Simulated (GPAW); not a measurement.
An input for GPAW 26.7.0 (BaBr2 (2H monolayer)):

```python
import json
import numpy as np
from gpaw.mpi import world
from gpaw import GPAW

calc = GPAW('gs.gpw').fixed_density(kpts={'size': (9, 9, 1), 'gamma': True},
    nbands=88,
    convergence={'bands': 76},
    txt='nscf.txt')
calc.write('full.gpw', mode='all')
res = {}
kpts = calc.get_ibz_k_points()
res['kpts'] = kpts
res['eigenvalues'] = [calc.get_eigenvalues(kpt=k) for k in range(len(kpts))]
res['n_electrons'] = calc.get_number_of_electrons()

if world.rank == 0:
    with open('result.json', 'w') as f:
        json.dump(res, f, default=lambda x: x.tolist())
```

```sh
mpirun -n 8 gpaw python run.py
```

The stored states that it reads are on a 9×9×1 mesh. The cell holds 3 atoms: 1 Ba and 2 Br. Its edges and angles: a = 4.687 Å, b = 4.687 Å, c = 15.200 Å, α = 90.0°, β = 90.0°, γ = 120.0°. Vacuum lies along c.

**Question.** Estimate wall time and host memory on 8 MPI ranks of Arm Neoverse V1, shared host.

It took 25 s; on shared hardware allow 13 s to 50 s. Peak host memory was 1.6 GiB.

[Paths, hosts, dates, memory and timing lines, banners, echoed tables and standing remarks are left out of the program output.]

[Logs are printed without paths, hosts, clocks, repeated set-up lines and the standing remarks that a program may print on its own settings, such as how far it seeks lower states.]

[Runs of the session that timed out or met a known fault of the program may be left out.]

[Hosts, paths, dates, database ids (printed as entryN), source tags and the programs' standing remarks are cut or masked in the printed files.]
